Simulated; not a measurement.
# Phonons of SnPtW in the AlB2 type, part 2 of 3

The plan: relax SnPtW in the AlB2 type, check its phonons, and, if the lattice is stable, compute its Eliashberg function and ρ(T).

DFT PBEsol, scalar-relativistic, plane waves, PAW; PAW set soft_1.

So far. Step 2 (Rough relaxation): The largest force is now zero by symmetry and the largest stress component 0.36 GPa. Step 3 (Relaxing cell and atoms): The largest force is now zero by symmetry and the largest stress component 0.038 GPa. The relaxed cell has a = 4.524, c = 2.884 Å (conventional setting).

The structure was built from a prototype and need not be the compound's stable phase.

### 4. Relaxing tightly for phonons

No force is left; the cell is relaxed once more with another smearing and tight thresholds.

Contents of input.yaml:

```yaml
crystal:
  lattice:
    - [4.5243807665, 0.0, 0.0]
    - [-2.2621903833, 3.9182286802, 0.0]
    - [0.0, 0.0, 2.884089047]
  atoms:
    - { symbol: W, position: [0.0, 0.0, 0.0] }
    - { symbol: Sn, position: [0.3333333333, 0.6666666667, 0.5] }
    - { symbol: Pt, position: [0.6666666667, 0.3333333333, 0.5] }
kpoints:
  mp_grid: { grid: [9, 9, 10] }
hamiltonian:
  xc: pbesol
  pseudopotentials: { kind: paw, paw: { folder: soft_1 }, xc_functional: pbe }
scf:
  occupations: { method: methfessel_paxton, width: 0.2 }
output:
  forces: true
  stress: true
  eigenvalues: true
relax:
  adjacent_minimum: "off"
  f_tol: 0.001
  max_steps: 60
  cell: { stress_tol: 0.01 }
```

Run with:

```
dft run input.yaml --threads 4 --pin off --max-ram 12288MiB --backend cpu --events-out ev --progress --plain --runs-dir out
```

Numbers of over 12 decimals in the logs are rounded to 6 here.

What it wrote:

```text
[the first part of the log is left out]
  E_paw        = -22094.786445  (= ΣΔE_a)
  E_vpaw       = -810.298109  (= ΣTr[D̂ρ^β])
  E_aug_tail   = 0.001523  (compensation charges beyond the density's cutoff)
  E_ewald      = -5724.612644
  E_core_change = 0.793729  (= ΣΔE_core)
  E_smearing   = -0.006025  (= −TS)
  E_closure    = 0.000000  (closes the sum)
  Σ components = -28591.876623   (vs F -28591.876623, Δ=0.00e0)
[...]
--- Stress (GPa, compression-positive) ---
        0.000037       0.000000       0.000000
        0.000000       0.000037       0.000000
        0.000000       0.000000       0.000039
  P = ⅓ Tr σ = 0.0000 GPa (0.000 kbar)
--- Band table (eV; the first three rows and the last of 72) ---
[...]
--- Relaxed structure (5 steps of the walk, 4 accepted, 1 SCFs on fresh bases) ---
[...]
cell:  # Å, volume = 51.1106 Å³
    - [4.525012, 2.8871542037922038e-11, 0.0]
    - [-2.262506, 3.918775, 0.0]
    - [0.0, 0.0, 2.882312]
  atoms:
    - { symbol: W, position: [0, 0, 0.0] }
    - { symbol: Sn, position: [0.333333, 0.666667, 0.500000] }
    - { symbol: Pt, position: [0.666667, 0.333333, 0.500000] }
```

Wall time 18 s (4 threads of Intel Xeon Platinum 8488C (Sapphire Rapids), shared host); peak memory 0.63 GiB; 67 s of CPU time.

Little changed from the start: no atom moved by 0.005 Å and no cell edge by 0.1 %.

This step gave:

```
pressure : 3.74e-5 GPa
```

The largest force is now zero by symmetry and the largest stress component 3.9e-5 GPa, small enough for phonons.

### 5. Phonons by linear response: q 2×2×2, k 4×4×6

Couplings are defined for a stable lattice alone, so phonons come first.

Contents of input.yaml:

```yaml
crystal:
  lattice:
    - [4.5250120596, 0.0, 0.0]
    - [-2.2625060298, 3.918775396, 0.0]
    - [0.0, 0.0, 2.8823119201]
  atoms:
    - { symbol: W, position: [0.0, 0.0, 0.0] }
    - { symbol: Sn, position: [0.3333333333, 0.6666666667, 0.5] }
    - { symbol: Pt, position: [0.6666666667, 0.3333333333, 0.5] }
kpoints:
  mp_grid: { grid: [4, 4, 6] }
hamiltonian:
  xc: pbesol
  pseudopotentials: { kind: paw, paw: { folder: soft_1 }, xc_functional: pbe }
scf:
  occupations: { method: methfessel_paxton, width: 0.2 }
output:
  eigenvalues: true
phonons:
  method: dfpt
  qmesh: [2, 2, 2]
  temperatures: { t_max: 1000, t_step: 50 }
  qpath:
    path:
      - [[0.0, 0.0, 0.0], [0.5, 0.0, 0.0], [0.33333333, 0.33333333, 0.0], [0.0, 0.0, 0.0], [0.0, 0.0, 0.5], [0.5, 0.0, 0.5], [0.33333333, 0.33333333, 0.5], [0.0, 0.0, 0.5]]
      - [[0.5, 0.0, 0.5], [0.5, 0.0, 0.0]]
      - [[0.33333333, 0.33333333, 0.5], [0.33333333, 0.33333333, 0.0]]
    npoints: 10
```

What it wrote:

```text
Warning: phonons: the dynamical matrix that this run interpolates holds no multipole term above the dipole-dipole one, and a site of this crystal is no centre of inversion, so its interpolated transverse optical and acoustic branches and sound speeds can stay off near Gamma, and the density of states and the thermodynamics with them. What a run solves at a wave vector of phonons.qpoints, Gamma apart, where the deck admits one, is free of this, and under fd what a larger phonons.supercell samples
[...]
Crystal: 3 atoms, lattice volume = 51.111 Å³
Basis set: ecut = 420 eV, 987 PW (Γ), exchange–correlation on 64×64×40 points (8 copies of the dense FFT grid, shifted against one another)
Bands: 28, of which v1, the nominal top of the filled ones, is band 23 counted from 1 (22 counted from 0)
Symmetry: 12 space group operations
k-points: 16 of 96 (time reversal used)
[...]
SCF iter   1: F=—  HF=-28593.483897 eV  |F-HF|=—  |Δ(HF+E_count)|=         —  Δρ=1.06e-1  dr2=9.23e0  ethr=3.10e-3  ⟨swp⟩=5.1  Hψ=1684  notcnv=0
[...]
SCF iter  11: F=-28591.889015 eV  HF=-28591.889015 eV  |F-HF|=7.28e-12  |Δ(HF+E_count)|=  7.28e-12  S|Δr|=    0.00e0  Δρ=3.10e-8  dr2=4.04e-13  ethr=1.00e-12  ⟨swp⟩=6.1  Hψ=1864  notcnv=0
SCF 1 converged in 11 iterations: F = -28591.889015 eV  dr2 = 4.04e-13
[...]
SCF iter   1: F=—  HF=-28591.889011 eV  |F-HF|=—  |Δ(HF+E_count)|=         —  Δρ=1.21e-6  dr2=8.29e-10  ethr=5.15e-8  ⟨swp⟩=3.9  Hψ=2902  notcnv=0
eigensolver tolerance schedule: the retry pair's looser diagonalisation over-reported the residual by 28542.06 of it (diagonalisation noise at 0.90 of the residual, at the tolerance the schedule requests for it); recorded, not acted on — ethr = c·dr2/N_el stays at c = 1.0e-1
[...]
SCF iter   2: F=—  HF=-28591.889015 eV  |F-HF|=—  |Δ(HF+E_count)|=   3.84e-6  S|Δr|=    0.00e0  Δρ=1.07e-6  dr2=7.27e-10  ethr=1.80e-12  ⟨swp⟩=3.3  Hψ=1197  notcnv=0
[...]
SCF iter  10: F=-28591.889015 eV  HF=-28591.889015 eV  |F-HF|=0.00e0  |Δ(HF+E_count)|=  7.28e-12  S|Δr|=    0.00e0  Δρ=3.51e-8  dr2=8.35e-13  ethr=1.00e-12  ⟨swp⟩=1.1  Hψ=961  notcnv=0
SCF 2 converged in 10 iterations: F = -28591.889015 eV  dr2 = 8.35e-13
phonons: the bands overlap, so this run is a metal and interpolates without the dipole-dipole term. If the crystal is really an insulator or semiconductor, its LO-TO splitting is missing
NSCF: frozen V_eff on 16 k-points
[...]
DFPT response loops at q = (0, 0, 0) (fractional): preconditioner auto → Kerker (q_TF=auto, 2.681 Å⁻¹) (partly filled bands, converged f_vac=0.000); β = 1.00, the filter's whole step (`scf.mixing.beta` (0.50) is not read by the response loops under this deck's `scf.mixing.preconditioner`; to damp them name `kerker` or `kerker_dos`, under which they read `scf.mixing.beta`, and type it under 1.00, their step now; both keys bind the ground state too); Broyden in place of MSR1
[...]
SCF converged after 11 iterations
Stability not checked: this state was not tested for a lower state beside it, because cold or Methfessel-Paxton smearing, or corrected tetrahedra, fill the levels in a way that the test cannot read (fill_not_monotonic; see scf.lower_state_search)
Free energy (F): -28591.889015 eV
[...]
Internal energy: -28591.880925 eV  (E = F + TS)
E sigma→0 (E₀):  -28591.886993 eV
Entropy (-TS):   -0.008090 eV (-2.697 meV/atom)
Fermi energy:    20.267095 eV
Step filling:    the computed levels leave a gap of 0.0393 eV = 0.2 smearing widths at the electron count; against every level under it full and every level over it empty, smearing changes F+E_penalty+E_count by +0.696 meV and its σ→0 estimate by +2.719 meV
[...]
--- Band table (eV; the first three rows and the last of 16) ---
  k-point 0: bands = [... 19 lower, 17.4146, 17.6292, 17.6292, 20.7593, 21.7569, 21.7569, 23.7141, 23.7141, ... 1 higher]
  k-point 1: bands = [... 19 lower, 17.7252, 18.4360, 18.4360, 20.8488, 20.8488, 21.0202, 23.0597, 25.0771, ... 1 higher]
  k-point 2: bands = [... 19 lower, 19.2901, 19.2901, 19.4552, 20.3403, 20.3403, 21.5830, 22.0968, 24.5691, ... 1 higher]
  k-point 15: bands = [... 19 lower, 17.2027, 17.9613, 18.4047, 20.0115, 20.5487, 22.2623, 22.6296, 23.2506, ... 1 higher]
--- Phonons (Γ-DFPT): 6 representative perturbations + reference (Σ response iterations 18) ---
  ASR residual: 5.458e-5 → 0.000e0 eV/Å²; symmetrization residual: 1.826e-5 eV/Å²
  ASR residual per site (eV/Å²): 4.91e-5 5.46e-5 3.71e-5
  Γ frequencies (cm⁻¹): 0.00 0.00 0.00 30.98 94.29 107.77 107.77 213.02 213.02
--- Phonons (arbitrary-q DFPT): 4 irreducible q on the 2×2×2 mesh ---
  q = [0.0000, 0.0000, 0.0000] (star 1, of the zone-centre solve; hermiticity 2.56e-6, symmetrization 9.26e-13): -0.00 -0.00 0.00 30.98 94.29 107.77 107.77 213.02 213.02
  q = [0.0000, 0.0000, -0.5000] (star 1, 6 solved perturbations in 132 linear systems a pass and spin channel, the states on 28 of 96 k-point pairs; hermiticity 7.29e-7, symmetrization 2.86e-7): 57.48 57.48 59.80 72.42 72.42 74.88 196.65 196.65 201.01
  q = [0.0000, -0.5000, 0.0000] (star 3, 9 solved perturbations on 28 of 96 k-point pairs; hermiticity 8.92e-5, symmetrization 1.88e-5): 24.92 28.77 56.48 63.80 67.10 75.16 109.42 195.58 216.52
[...]
sum rule: each row above includes the acoustic sum rule's correction from the zone centre's row sums; it moved no ω² by more than (0.35 cm⁻¹)²
  mesh force constants: q→R imaginary residual 1.58e-17; ASR residual 5.458e-5 → 0.000e0 eV/Å²; symmetrization residual 1.599e-14 eV/Å²
  interpolated dispersion: 93 rows × 9 modes
  density of states and harmonic sums: on the 16×16×22 q-mesh, interpolated from the force constants of a 2×2×2 supercell (no non-analytic term)
  largest difference from the sums on the solved wave vectors: F 1.36e-2 eV, S 1.98e-5 and C_V 5.91e-6 eV/K
  zero-point energy: 0.057200 eV/cell   skipped modes (ω ≤ 0): 237, of them read as no rigid motion or as one in doubt: 234 (6.887e-1 modes/cell left out, lowest -44.59 cm⁻¹)   left out of the sums: 7.66e-2 of the cell's modes: C_V's classical limit lies that fraction below 3 k_B per atom; for a crystal, a wire or a layer, F and S can be off by more, and a phonons.interpolated_qmesh denser along its periods is the remedy for the sampling
```

The job ended after 26 s (4 threads; peak memory 0.73 GiB).

In the SCF lines HF is the Harris–Foulkes energy and dr2 the Hartree energy of the density residual, in eV; the loop may stop once dr2 is under the threshold and the program's other checks hold. Hψ counts applications of the Hamiltonian.

This step gave:

```
share of imaginary modes in the plain interpolation between solved wavevectors : 0.0747
highest frequency, solved or plainly interpolated                              : 217.9 cm⁻¹
```

Solved on the 2×2×2 mesh alone; all other wavevectors are interpolated. Phonon branches along the path, in cm⁻¹:

| point | branch 1 | branch 2 | branch 3 | branch 4 | branch 5 | branch 6 | branch 7 | branch 8 | branch 9 |
| --- | --- | --- | --- | --- | --- | --- | --- | --- | --- |
| Γ | 0 | 0 | 0 | 31 | 94 | 108 | 108 | 213 | 213 |
| halfway | -12 | 26 | 42 | 74 | 88 | 88 | 92 | 205 | 215 |
| M | 25 | 29 | 56 | 64 | 67 | 75 | 109 | 196 | 216 |
| halfway | -27 | 39 | 56 | 62 | 67 | 72 | 117 | 193 | 217 |
| K | -42 | 50 | 55 | 60 | 63 | 67 | 123 | 190 | 218 |
| halfway | -21 | 33 | 43 | 80 | 84 | 86 | 90 | 202 | 216 |
| Γ | 0 | 0 | 0 | 31 | 94 | 108 | 108 | 213 | 213 |
| halfway | 32 | 32 | 50 | 70 | 95 | 95 | 149 | 205 | 205 |
| A | 58 | 58 | 60 | 72 | 72 | 75 | 197 | 197 | 201 |
| halfway | -31 | 54 | 67 | 69 | 99 | 102 | 191 | 197 | 201 |
| L | -35 | 27 | 75 | 79 | 106 | 118 | 186 | 195 | 205 |
| halfway | -41 | 38 | 74 | 87 | 108 | 115 | 179 | 194 | 208 |
| H | -45 | 45 | 74 | 96 | 111 | 111 | 173 | 194 | 211 |
| halfway | -36 | 50 | 68 | 74 | 103 | 104 | 188 | 197 | 203 |
| A | 58 | 58 | 60 | 72 | 72 | 75 | 197 | 197 | 201 |
| jump to L | -35 | 27 | 75 | 79 | 106 | 118 | 186 | 195 | 205 |
| halfway | 26 | 30 | 66 | 68 | 92 | 112 | 144 | 191 | 211 |
| M | 25 | 29 | 56 | 64 | 67 | 75 | 109 | 196 | 216 |
| jump to H | -45 | 45 | 74 | 96 | 111 | 111 | 173 | 194 | 211 |
| halfway | -39 | 50 | 63 | 77 | 92 | 118 | 144 | 183 | 214 |
| K | -42 | 50 | 55 | 60 | 63 | 67 | 123 | 190 | 218 |

The phonon branches as a text plot (rows in cm⁻¹):

```
    212 |********************           *****      **************
    201 |   ***      **      ***********     ******
    191 |      ******          *  ************** **********  ****
    180 |                     *        *** **      *      ***
    169 |                    *            *              *
    158 |                                           *       *
    147 |
    136 |                   *
    125 |        **                                  *       ****
    114 |      **  **      *         ********    *************
    103 |**  **        ******      ******   ***  ***  *   *** *
     92 |****        *****   *    **    ****  **    **   ***
     81 |   ***     **        ** **  ***    *  ****   ***   ****
     70 |    ******** *     **************************  *********
     59 |  * ********      * *******          ***    ****    ****
     48 | * *    *****    * * ** *  *    **  *  *        *****
     37 | **    *   **** * * *       *  *  **  *     ****
     26 |* *****      * * * *     *   **         ********
     15 |**  * *       *****                        *
      4 |*              **
     -6 |** *          **
    -17 |  *         **            *               *
    -28 |       *   *                         *  **
    -39 |        ***                **********           ********
         Γ    M   K      Γ       A    L   H     A|L     M|H     K
```

Lowest modes at the softest wavevector of the mesh. Modes at q = (0.500, 0.000, 0.500), with each element's share of the kinetic energy (negative means imaginary):

| mode | frequency (cm⁻¹) | W % | Sn % | Pt % |
| --- | --- | --- | --- | --- |
| 1 | -35.0 | 83 | 1 | 16 |
| 2 | 27.0 | 0 | 30 | 70 |
| 3 | 75.0 | 100 | 0 | 0 |
| 4 | 78.6 | 20 | 1 | 79 |
| 5 | 105.7 | 11 | 17 | 72 |
| 6 | 117.5 | 77 | 2 | 21 |

Displacements in mode 1 (-35.0 cm⁻¹), the largest set to 1, in the home cell:
```
W1  0.00 0.00 1.00
Sn2 0.13 0.07 0.00
Pt3 0.37 0.21 0.00
```

Displacements in mode 6 (117.5 cm⁻¹), the largest set to 1, in the home cell:
```
W1  1.00 0.58 0.00
Sn2 0.00 0.00 0.24
Pt3 0.00 0.00 0.58
```

Among the solved wavevectors the lowest mode, translations apart, is -35 cm⁻¹, imaginary.

(Part 2 of 3 ends here.)

[Logs are printed without paths, hosts, clocks, repeated set-up lines and the standing remarks that a program may print on its own settings, such as how far it seeks lower states.]

[Hosts, paths, dates, database ids (printed as entryN), source tags and the programs' standing remarks are cut or masked in the printed files.]
